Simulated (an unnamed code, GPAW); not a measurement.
# Dielectric function and optical constants of MnAgCl3 (model structure)

Aim: the dielectric function of MnAgCl3 (model structure), and the optical constants that follow from it. The structure is a model built here, which may or may not match a known phase. It was built so: All F replaced by Cl and Zn replaced by Mn in the Pm-3m structure of ZnAgF3. The cell is first relaxed with the unnamed code.

Main program and level: GPAW 26.7.0; DFT, PBE, plane-wave PAW (GPAW data sets), scalar-relativistic, RPA, optical limit.

## Step 1: Starting point

Symmetry: Pm-3m, No. 221, cubic system. Conventional cell: a = 5.105 Å, b = 5.105 Å, c = 5.105 Å, α = 90.00°, β = 90.00°, γ = 90.00°. Ag has 12 Cl at 3.61 Å nearest. Nearest to Mn lie 6 Cl at 2.55 Å. Nearest to Cl lie 2 Mn at 2.55 Å. All F replaced by Cl and Zn replaced by Mn in the Pm-3m structure of ZnAgF3. Farther neighbours and most contacts between anions are not listed.

## Step 2: Relaxation

Spectra hang on bond lengths, so the cell is first brought to its minimum.

This step: DFT, PBE, plane-wave PAW, default files, scalar-relativistic, relaxation (unnamed code).

input.yaml

```yaml
crystal:
  lattice:
    - [5.1049589, 0.0, 0.0]
    - [0.0, 5.1049589, 0.0]
    - [0.0, 0.0, 5.1049589]
  atoms:
    - { symbol: Ag, position: [0.0, 0.0, 0.0] }
    - { symbol: Mn, position: [0.5, 0.5, 0.5], spin: 4.0 }
    - { symbol: Cl, position: [0.5, 0.0, 0.5] }
    - { symbol: Cl, position: [0.0, 0.5, 0.5] }
    - { symbol: Cl, position: [0.5, 0.5, 0.0] }
magnetization:
  spin_polarized: true
kpoints:
  mp_grid: { grid: [5, 5, 5] }
scf:
  occupations: { method: fermi_dirac, width: 0.05 }
hamiltonian:
  xc: pbe
output:
  forces: true
  stress: true
  write_density: true
  write_potential: true
  elf: true
  volumetric_format: npy
relax:
  f_tol: 0.02
  max_steps: 50
  cell: {}
```

Run with:

```sh
$ dft run input.yaml --threads 1 --pin off --max-ram 4096MiB --backend cpu --events-out ev --progress --plain --runs-dir out
```

Numbers of over 12 decimals in the logs are rounded to 6 here.

The program printed:

```text
Engine: dft, aarch64-unknown-linux-gnu
Pseudopotentials: kind: paw
Pseudopotential: Ag, paw, valence charge 19, recommended cutoff 420 eV (normal), Ag.paw
Pseudopotential: Mn, paw, valence charge 15, recommended cutoff 420 eV (normal), Mn.paw
Pseudopotential: Cl, paw, valence charge 7, recommended cutoff 420 eV (normal), Cl.paw
Functional definition: PBE
  parameter kappa = 0.804
  parameter beta = 0.066725
  exchange = pbe_x(kappa = kappa, mu = beta*pi^2/3)
  correlation = pbe_c(beta = beta)
Crystal: 5 atoms, lattice volume = 133.038 Å³
Basis set: ecut = 420 eV, 2553 PW (Γ), exchange–correlation on 72×72×72 points (8 copies of the dense FFT grid, shifted against one another)
Bands: 36, of which v1, the nominal top of the filled ones, is band 28 counted from 1 (27 counted from 0)
Symmetry: 48 space group operations
Space group: Pm-3m (ITA 221), of the structure as read, at distance tolerance 5.1e-5 Å
Magnetic group: BNS 221.92 (UNI 1594), of the structure as read, at distance tolerance 5.1e-5 Å
k-points: 10 of 125
Non-local potential: Ag, projectors of the file, l = 0: 3, l = 1: 2, l = 2: 2, l = 3: 1
Non-local potential: Mn, projectors of the file, l = 0: 3, l = 1: 2, l = 2: 3, l = 3: 1
Non-local potential: Cl, projectors of the file, l = 0: 2, l = 1: 2, l = 2: 2
PAW form: soft (Blöchl's): semilocal exchange-correlation on the pseudo side does not see the compensation charge
PAW one-centre angular grid: Ag, 590 points (default); XC on 64 Gauss nodes
PAW one-centre angular grid: Mn, 590 points (default); XC on 64 Gauss nodes
PAW one-centre angular grid: Cl, 110 points (default); XC on 64 Gauss nodes
Initial density: superposition of atomic densities (chi_scale 0.1, normalization cell, long waves kept (reshape's long-wave potential 0.02 eV rms))
Starting moments: Σ|m| = 4 μB on 1 of 5 sites
Initial wavefunctions: pseudopotential atomic-orbital guess
Functional: x = pbe(κ = 0.804, μ = 0.219515), c = pbe(β = 0.066725)
SCF iter   1: F=—  HF=-14732.944278 eV  |F-HF|=—  |Δ(HF+E_count)|=         —  Δρ=7.43e-2 (↑7.43e-2 ↓4.27e-2)  dr2=1.89e1  dr2_m=4.90e-1  M=4.688 μB ∫|m|=4.688 μB  β_m=0.30  ethr=3.10e-3  ⟨swp⟩=6.5  Hψ=2834  notcnv=0
Mixer restart at iter 1: flushing history
preconditioner: auto → Kerker (q_TF=auto, 2.355 Å⁻¹)  [metal: Δε(μ)=0.118 eV  Ē_g=8.783 eV  σ=0.050 eV  W_gap=0.47  n_scr=26 (ndim 8)  ℏωp=20.1 eV  f_vac=0.041  D(μ)=3.04/eV (n_scr^D=18)]
spin=Collinear: Kerker preconditioning applied to the charge; magnetization (m = ρ↑ − ρ↓) channel mixes plain (no charge-response kernel on spin).
SCF iter   2: F=—  HF=-14731.099436 eV  |F-HF|=—  |Δ(HF+E_count)|=    1.84e0  Δρ=3.80e-2 (↑3.80e-2 ↓1.54e-2)  dr2=3.59e0  dr2_m=4.48e-1  M=4.916 μB ∫|m|=4.917 μB  β_m=0.40  ethr=3.10e-3  ⟨swp⟩=3.1  Hψ=1637  notcnv=0  defer=20
preconditioner: auto → Resta (q_TF=auto, 2.355 Å⁻¹)  ε∞=6.2  [insulator: Δε(μ)=0.136 eV  Ē_g=8.822 eV  σ=0.050 eV  W_gap=0.56  n_scr=26 (ndim 8)  ℏωp=20.1 eV  f_vac=0.038  D(μ)=1.35/eV (n_scr^D=6)  ε∞_Penn≈6.2]
spin=Collinear: Resta preconditioning applied to the charge; magnetization (m = ρ↑ − ρ↓) channel mixes plain (no charge-response kernel on spin).
SCF iter   3: F=—  HF=-14730.632296 eV  |F-HF|=—  |Δ(HF+E_count)|=   4.67e-1  Δρ=1.37e-2 (↑1.37e-2 ↓1.03e-2)  dr2=3.48e-1  dr2_m=1.24e-1  M=4.995 μB ∫|m|=4.995 μB  β_m=0.57  ethr=3.10e-3  ⟨swp⟩=2.6  Hψ=1313  notcnv=0  defer=21
SCF iter   4: F=—  HF=-14730.637128 eV  |F-HF|=—  |Δ(HF+E_count)|=   4.83e-3  Δρ=5.04e-3 (↑2.54e-3 ↓5.04e-3)  dr2=4.37e-2  dr2_m=4.52e-3  M=4.988 μB ∫|m|=4.988 μB  β_m=0.65  ethr=6.32e-4  ⟨swp⟩=2.6  Hψ=1421  notcnv=0  defer=20
SCF iter   5: F=—  HF=-14730.673591 eV  |F-HF|=—  |Δ(HF+E_count)|=         —  Δρ=2.82e-3 (↑7.64e-4 ↓2.82e-3)  dr2=1.24e-2  dr2_m=2.06e-3  M=4.986 μB ∫|m|=4.986 μB  β_m=0.65  ethr=7.95e-5  ⟨swp⟩=2.5  Hψ=1307  notcnv=0  defer=28
Mixer restart at iter 5: flushing history
SCF iter   6: F=—  HF=-14730.678504 eV  |F-HF|=—  |Δ(HF+E_count)|=   4.91e-3  Δρ=1.23e-3 (↑1.23e-3 ↓9.39e-4)  dr2=8.29e-4  dr2_m=1.24e-3  M=4.987 μB ∫|m|=4.987 μB  β_m=0.78  ethr=2.26e-5  ⟨swp⟩=2.0  Hψ=1292  notcnv=0  defer=28
SCF iter   7: F=—  HF=-14730.678724 eV  |F-HF|=—  |Δ(HF+E_count)|=   2.20e-4  Δρ=5.01e-4 (↑3.27e-4 ↓5.01e-4)  dr2=7.69e-4  dr2_m=2.45e-5  M=4.986 μB ∫|m|=4.986 μB  β_m=0.79  ethr=1.51e-6  ⟨swp⟩=2.0  Hψ=1360  notcnv=0  defer=28
SCF iter   8: F=—  HF=-14730.678885 eV  |F-HF|=—  |Δ(HF+E_count)|=   1.60e-4  Δρ=1.45e-4 (↑1.45e-4 ↓8.38e-5)  dr2=6.07e-5  dr2_m=1.89e-6  M=4.987 μB ∫|m|=4.987 μB  β_m=0.89  ethr=1.40e-6  ⟨swp⟩=2.0  Hψ=1295  notcnv=0  defer=28
SCF iter   9: F=—  HF=-14730.679181 eV  |F-HF|=—  |Δ(HF+E_count)|=   2.96e-4  Δρ=4.86e-5 (↑4.68e-5 ↓4.86e-5)  dr2=1.52e-5  dr2_m=1.80e-8  M=4.987 μB ∫|m|=4.987 μB  β_m=0.91  ethr=1.10e-7  ⟨swp⟩=2.4  Hψ=1223  notcnv=0  defer=28
SCF iter  10: F=—  HF=-14730.679191 eV  |F-HF|=—  |Δ(HF+E_count)|=   1.04e-5  Δρ=2.47e-5 (↑2.47e-5 ↓1.87e-5)  dr2=2.39e-6  dr2_m=3.02e-8  M=4.987 μB ∫|m|=4.987 μB  β_m=0.95  ethr=2.77e-8  ⟨swp⟩=2.1  Hψ=1220  notcnv=0  defer=28
SCF iter  11: F=—  HF=-14730.679193 eV  |F-HF|=—  |Δ(HF+E_count)|=   1.67e-6  Δρ=8.53e-6 (↑8.53e-6 ↓7.58e-6)  dr2=3.83e-7  dr2_m=1.70e-9  M=4.986 μB ∫|m|=4.987 μB  β_m=0.97  ethr=4.34e-9  ⟨swp⟩=2.3  Hψ=1151  notcnv=0  defer=28
SCF iter  12: F=—  HF=-14730.679193 eV  |F-HF|=—  |Δ(HF+E_count)|=   1.77e-7  Δρ=1.34e-6 (↑1.04e-6 ↓1.34e-6)  dr2=1.14e-8  dr2_m=1.20e-10  M=4.986 μB ∫|m|=4.987 μB  β_m=0.98  ethr=6.96e-10  ⟨swp⟩=2.0  Hψ=1114  notcnv=0  defer=28
SCF iter  13: F=-14730.679193 eV  HF=-14730.679193 eV  |F-HF|=5.86e-10  |Δ(HF+E_count)|=   1.73e-8  Δρ=5.88e-7 (↑5.88e-7 ↓3.52e-7)  dr2=9.46e-10  dr2_m=3.39e-11  M=4.986 μB ∫|m|=4.987 μB  ethr=2.07e-11  ⟨swp⟩=5.0  Hψ=3865  notcnv=0
SCF 1 converged in 13 iterations: F = -14730.679193 eV  dr2 = 9.46e-10
  greatest PAW one-centre occupation: 1.004 electrons in one spin orbital (limit 2), on the Mn atom at site 1 (counted from 0), in its partial waves of l = 1
relax step   1: F+E_penalty+E_count = -14730.67919281 eV  Δ(F+E_penalty+E_count) = +0.000e0 eV  max|allowed force component| = 1.381e-29 eV/Å  Δτ_max = 0.0000 Å  P = -2.591 GPa  Ω = 133.038 Å³  (13 SCF iters, dr2 threshold 1.00e-7 eV, accepted)
Crystal: 5 atoms, lattice volume = 126.061 Å³
Basis set: ecut = 420 eV, 2517 PW (Γ), exchange–correlation on 72×72×72 points (8 copies of the dense FFT grid, shifted against one another)
Initial density: handed on by an earlier stage of this run
Starting moments: Σ|m| = 4 μB on 1 of 5 sites; this step starts from the density that it was given
[...]
SCF iter   6: F=—  HF=-14730.776770 eV  |F-HF|=—  |Δ(HF+E_count)|=   1.94e-5  Δρ=2.42e-5 (↑1.80e-5 ↓2.42e-5)  dr2=2.16e-6  dr2_m=5.82e-8  M=4.976 μB ∫|m|=4.976 μB  β_m=0.89  ethr=1.65e-8  ⟨swp⟩=2.2  Hψ=1097  notcnv=0
SCF iter   7: F=—  HF=-14730.776774 eV  |F-HF|=—  |Δ(HF+E_count)|=   3.50e-6  Δρ=9.11e-6 (↑9.11e-6 ↓8.17e-6)  dr2=1.87e-7  dr2_m=3.96e-8  M=4.976 μB ∫|m|=4.976 μB  β_m=0.95  ethr=3.93e-9  ⟨swp⟩=2.1  Hψ=1158  notcnv=0
SCF iter   8: F=-14730.776774 eV  HF=-14730.776774 eV  |F-HF|=7.89e-9  |Δ(HF+E_count)|=   2.12e-7  Δρ=2.80e-6 (↑2.80e-6 ↓1.64e-6)  dr2=2.27e-8  dr2_m=7.53e-10  M=4.976 μB ∫|m|=4.976 μB  ethr=3.39e-10  ⟨swp⟩=5.9  Hψ=4424  notcnv=0
SCF 3 converged in 8 iterations: F = -14730.776774 eV  dr2 = 2.27e-8
relax step   3: F+E_penalty+E_count = -14730.77677422 eV  Δ(F+E_penalty+E_count) = -1.447e-2 eV  max|allowed force component| = 3.061e-29 eV/Å  Δτ_max = 0.0000 Å  P = +0.178 GPa  Ω = 121.442 Å³  energy of the carried Pulay correction = +1.981e-3 eV  (8 SCF iters, dr2 threshold 5.00e-7 eV, accepted)
[...]
relax step   4: F+E_penalty+E_count = -14730.77699460 eV  Δ(F+E_penalty+E_count) = -2.204e-4 eV  max|allowed force component| = 1.725e-29 eV/Å  Δτ_max = 0.0000 Å  P = -0.007 GPa  Ω = 122.069 Å³  energy of the carried Pulay correction = +1.869e-3 eV  (7 SCF iters, dr2 threshold 7.89e-8 eV, accepted)
Initial wavefunctions: pseudopotential atomic-orbital guess (no wavefunctions were taken with the density)
iter 1 solved again at ethr=2.61e-7 eV; its pass at ethr=3.10e-3 eV (dr2=1.44e-4 eV) is discarded
SCF iter   1: F=—  HF=-14730.774899 eV  |F-HF|=—  |Δ(HF+E_count)|=         —  Δρ=8.51e-5 (↑8.03e-5 ↓8.51e-5)  dr2=8.09e-6  dr2_m=1.33e-6  M=4.977 μB ∫|m|=4.977 μB  β_m=0.65  ethr=2.61e-7  ⟨swp⟩=3.0  Hψ=4789  notcnv=0
preconditioner: auto → Resta (q_TF=auto, 2.389 Å⁻¹)  ε∞=6.0  [insulator: Δε(μ)=0.238 eV  Ē_g=9.422 eV  σ=0.050 eV  W_gap=0.83  n_scr=26 (ndim 8)  ℏωp=21.0 eV  f_vac=0.039  D(μ)=0.61/eV (n_scr^D=0)  ε∞_Penn≈6.0]
spin=Collinear: Resta preconditioning applied to the charge; magnetization (m = ρ↑ − ρ↓) channel mixes plain (no charge-response kernel on spin).
SCF iter   2: F=—  HF=-14730.774907 eV  |F-HF|=—  |Δ(HF+E_count)|=   7.59e-6  Δρ=3.31e-5 (↑3.31e-5 ↓3.27e-5)  dr2=1.90e-6  dr2_m=2.16e-7  M=4.977 μB ∫|m|=4.977 μB  β_m=0.59  ethr=1.47e-8  ⟨swp⟩=2.0  Hψ=1187  notcnv=0
SCF iter   3: F=—  HF=-14730.774908 eV  |F-HF|=—  |Δ(HF+E_count)|=   1.42e-6  Δρ=9.65e-6 (↑7.15e-6 ↓9.65e-6)  dr2=1.20e-7  dr2_m=8.60e-9  M=4.977 μB ∫|m|=4.977 μB  β_m=0.59  ethr=3.46e-9  ⟨swp⟩=2.2  Hψ=1015  notcnv=0
SCF iter   4: F=—  HF=-14730.774909 eV  |F-HF|=—  |Δ(HF+E_count)|=   8.90e-7  Δρ=6.34e-6 (↑3.46e-6 ↓6.34e-6)  dr2=1.08e-7  dr2_m=1.10e-8  M=4.977 μB ∫|m|=4.978 μB  β_m=0.80  ethr=2.18e-10  ⟨swp⟩=2.4  Hψ=1244  notcnv=0
SCF iter   5: F=—  HF=-14730.774909 eV  |F-HF|=—  |Δ(HF+E_count)|=   5.39e-7  Δρ=4.12e-6 (↑1.83e-6 ↓4.12e-6)  dr2=7.85e-8  dr2_m=3.67e-9  M=4.977 μB ∫|m|=4.978 μB  β_m=0.90  ethr=1.97e-10  ⟨swp⟩=2.0  Hψ=951  notcnv=0
SCF iter   6: F=—  HF=-14730.774910 eV  |F-HF|=—  |Δ(HF+E_count)|=   4.40e-8  Δρ=6.53e-6 (↑6.53e-6 ↓2.23e-6)  dr2=6.35e-8  dr2_m=5.80e-9  M=4.977 μB ∫|m|=4.978 μB  β_m=0.78  ethr=1.43e-10  ⟨swp⟩=2.5  Hψ=1375  notcnv=0
SCF iter   7: F=—  HF=-14730.774910 eV  |F-HF|=—  |Δ(HF+E_count)|=   2.63e-8  Δρ=1.64e-6 (↑1.64e-6 ↓7.52e-7)  dr2=4.77e-9  dr2_m=3.05e-10  M=4.977 μB ∫|m|=4.978 μB  β_m=0.89  ethr=1.16e-10  ⟨swp⟩=2.0  Hψ=1046  notcnv=0
SCF iter   8: F=—  HF=-14730.774910 eV  |F-HF|=—  |Δ(HF+E_count)|=   2.04e-8  Δρ=2.96e-7 (↑2.96e-7 ↓1.28e-7)  dr2=1.27e-10  dr2_m=1.54e-11  M=4.977 μB ∫|m|=4.978 μB  β_m=0.91  ethr=8.68e-12  ⟨swp⟩=2.0  Hψ=1179  notcnv=0
SCF iter   9: F=—  HF=-14730.774910 eV  |F-HF|=—  |Δ(HF+E_count)|=  8.37e-11  Δρ=6.39e-8 (↑6.39e-8 ↓2.86e-8)  dr2=8.25e-12  dr2_m=4.77e-13  M=4.977 μB ∫|m|=4.978 μB  β_m=0.96  ethr=1.00e-12  ⟨swp⟩=1.5  Hψ=790  notcnv=0
SCF iter  10: F=-14730.774910 eV  HF=-14730.774910 eV  |F-HF|=1.82e-12  |Δ(HF+E_count)|=  9.09e-12  Δρ=2.34e-8 (↑2.34e-8 ↓1.71e-8)  dr2=2.56e-12  dr2_m=3.41e-14  M=4.977 μB ∫|m|=4.978 μB  ethr=1.00e-12  ⟨swp⟩=4.3  Hψ=2835  notcnv=0
SCF 5 converged in 10 iterations: F = -14730.774910 eV  dr2 = 2.56e-12
relax step   5: F+E_penalty+E_count = -14730.77490953 eV  Δ(F+E_penalty+E_count) = +2.085e-3 eV  max|allowed force component| = 6.679e-30 eV/Å  Δτ_max = 0.0000 Å  P = -0.004 GPa  Ω = 122.069 Å³  stress off target by 3.53e-3 GPa  SCF on the basis re-selected at this cell (its energy is not comparable with the rows above)  (10 SCF iters)
basis re-selected at this cell: Δ(F+E_penalty+E_count) = +2.085e-3 eV, ΔP = +0.004 GPa vs the last step (what re-selecting the basis moved, of the pressure what is left beyond the Pulay correction that the steps carried, after the strain that the cell walked since its last selection, with what the two solves' SCF thresholds leave and, on support functions, any second-order correction that the steps lacked; it is no m [...]
SCF converged after 10 iterations
Magnetization: 4.9774 μB (29.9887 up, 25.0113 down)
Absolute magnetization: 4.9776 μB (∫|ρ↑−ρ↓|, with the PAW one-centre terms)
Spin contamination: 0.0117 ħ² per cell (⟨S²⟩ above its minimum at these occupations)
Per-site moments (μB) at R_I (Å): [(0.00949028, 1.446920), (4.317212, 1.023127), (0.076419, 1.023127), (0.076419, 1.023127), (0.076419, 1.023127)]
Free energy (F): -14730.774910 eV
Harris-Foulkes:  -14730.774910 eV  (|F-HF|=1.82e-12)
Internal energy: -14730.768874 eV  (E = F + TS)
E sigma→0 (E₀):  -14730.771892 eV
Entropy (-TS):   -0.006035 eV (-1.207 meV/atom)
Fermi energy:    6.078702 eV
--- Per-component energies (eV) ---
  E_band       = -836.455860
  E_kinetic    = 1308.603382
  E_local      = -6818.673401  (includes V_loc(G=0)·N_el)
  E_nonlocal   = 424.931680
  E_hartree    = 2852.335841
  E_xc         = -612.519767
  E_vxc        = -736.255421  (∫ρ·V_xc dr)
  E_paw        = -7192.509609  (= ΣΔE_a)
  E_vpaw       = -719.734258  (= ΣTr[D̂ρ^β])
  E_aug_tail   = 0.000575  (compensation charges beyond the density's cutoff)
  E_ewald      = -4692.937574
  E_smearing   = -0.006035  (= −TS)
  E_closure    = 0.000000  (closes the sum)
  Σ components = -14730.774910   (vs F -14730.774910, Δ=0.00e0)
--- Forces (eV/Å), atoms counted from 1 ---
  atom   1  Ag     0.00000000     0.00000000     0.00000000
  atom   2  Mn     0.00000000     0.00000000     0.00000000
  atom   3  Cl    -0.00000000    -0.00000000     0.00000000
  atom   4  Cl     0.00000000     0.00000000     0.00000000
  atom   5  Cl    -0.00000000    -0.00000000     0.00000000
  max |Σ_I F_I| component: 8.68e-30 eV/Å
--- Stress (GPa, compression-positive) ---
       -0.003525      -0.000000      -0.000000
       -0.000000      -0.003525      -0.000000
       -0.000000      -0.000000      -0.003525
  P = ⅓ Tr σ = -0.0035 GPa (-0.035 kbar)
--- Band table (eV; the first three rows and the last of 20) ---
  k-point 0 ↑: bands = [... 24 lower, 3.0951, 3.3082, 3.3082, 3.3082, 3.4630, 3.4630, 5.6737, 7.9910, ... 4 higher]
  k-point 1 ↑: bands = [... 24 lower, 3.3039, 3.3039, 3.4628, 3.6637, 3.6637, 4.0881, 6.1894, 8.6775, ... 4 higher]
  k-point 2 ↑: bands = [... 24 lower, 3.4560, 3.4560, 3.4614, 3.9627, 3.9627, 4.4558, 7.1101, 9.9769, ... 4 higher]
  k-point 9 ↓: bands = [... 24 lower, 3.8571, 6.3923, 7.8912, 7.9165, 7.9165, 9.2023, 9.2023, 11.4301, ... 4 higher]
--- Relaxed structure (4 steps of the walk, 4 accepted, 1 SCFs on fresh bases) ---
  F+E_penalty+E_count = -14730.77490953 eV   max|allowed force component| = 6.679e-30 eV/Å   (the final SCF, on the basis selected at the relaxed cell)
  cell:  # Å, volume = 122.0694 Å³
    - [4.960616, 0, 0.0]
    - [0, 4.960616, 0]
    - [0.0, 0, 4.960616]
  atoms:
    - { symbol: Ag, position: [0, 0, 0] }
    - { symbol: Mn, position: [0.5, 0.5, 0.5] }
    - { symbol: Cl, position: [0.5, 0, 0.5] }
    - { symbol: Cl, position: [0, 0.5, 0.5] }
    - { symbol: Cl, position: [0.5, 0.5, 0] }
```

Elapsed: 36 s, on 1 thread of Arm Neoverse V1, shared host; peak memory 0.44 GiB.

Relaxation path:

| step | energy less that of the first step (eV) | largest force component (eV/Å) | pressure (GPa) | volume (Å³) |
| --- | --- | --- | --- | --- |
| 1 | 0.0000 | 0.0000 | -2.59 | 133.04 |
| 2 | -0.0831 | 0.0000 | -1.09 | 126.06 |
| 3 | -0.0976 | 0.0000 | 0.18 | 121.44 |
| 4 | -0.0978 | 0.0000 | -0.01 | 122.07 |
| 5* | -0.0957 | 0.0000 | 0.00 | 122.07 |

Relaxation steps marked * repeat the geometry before them on a plane-wave basis chosen anew for their cell, so energy and pressure can jump there.

The run keeps the 48 symmetry operations that it works with, so distortions that break them were not tested.

| conventional cell, symmetrised | before | after | change |
| --- | --- | --- | --- |
| a (Å) | 5.105 | 4.961 | -2.8 % |
| b (Å) | 5.105 | 4.961 | -2.8 % |
| c (Å) | 5.105 | 4.961 | -2.8 % |
| volume (Å³/atom) | 26.61 | 24.41 | -8.2 % |

Final coordinates:

```
Ag Mn Cl
1.0
     4.96062    0.00000    0.00000
     0.00000    4.96062    0.00000
     0.00000    0.00000    4.96062
Ag Mn Cl
1 1 3
Direct
  0.00000 0.00000 0.00000
  0.50000 0.50000 0.50000
  0.50000 0.00000 0.50000
  0.00000 0.50000 0.50000
  0.50000 0.50000 0.00000
```

The relaxation ends with a pressure of 0.00 GPa.

(Continued in part 2 of 3.)

[Machine, clock and banner lines and Python warnings are left out of the logs.]

[Logs are printed without paths, hosts, clocks, repeated set-up lines and the standing remarks that a program may print on its own settings, such as how far it seeks lower states.]

[Hosts, paths, dates, database ids (printed as entryN), source tags and the programs' standing remarks are cut or masked in the printed files.]
